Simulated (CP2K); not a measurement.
The C K edge of urea was computed by TDDFT (CP2K XAS_TDP, aug-cc-pVDZ, TDA) at these levels: PBE, PBEh(45%) and PBEh(45%) + GW2X. The first three lines of C2 (bonded to 2 N and O) with a strength over 0.0015, energy in eV and strength:

| run | first | second | third |
| --- | --- | --- | --- |
| 1 | 272.35 (0.007) | 273.02 (0.032) | 273.49 (0.012) |
| 2 | 284.32 (0.081) | 288.45 (0.003) | 289.27 (0.002) |
| 3 | 291.00 (0.079) | 295.13 (0.003) | 295.94 (0.002) |

Q: Which run is which?

Run 1: PBE (0 % exact exchange). Run 2: PBEh(45%) (45 % exact exchange). Run 3: PBEh(45%) + GW2X (45 % exact exchange). Self-interaction lifts the core level, so the uncorrected lines rise with the share of exact exchange. The GW2X run keeps the spacings of its parent: 4.13 eV between the first two lines in run 3, 4.13 eV in run 2. Its shift is +6.68 eV, since the Kohn–Sham level at this share of exchange lies that far above the quasiparticle level.

What the underlying runs cost (CP2K, core-level spectrum, CH4N2O, 8 atoms, basis aug-cc-pVDZ), all on 2 threads of Arm Neoverse V1, shared host:

| level | runs | wall time |
| --- | --- | --- |
| PBEh(45%), all-electron | 2 | 12 to 13 s each |
| PBE, all-electron | 1 | 24 s |

[Hosts, paths, dates, database ids (printed as entryN), source tags and the programs' standing remarks are cut or masked in the printed files.]
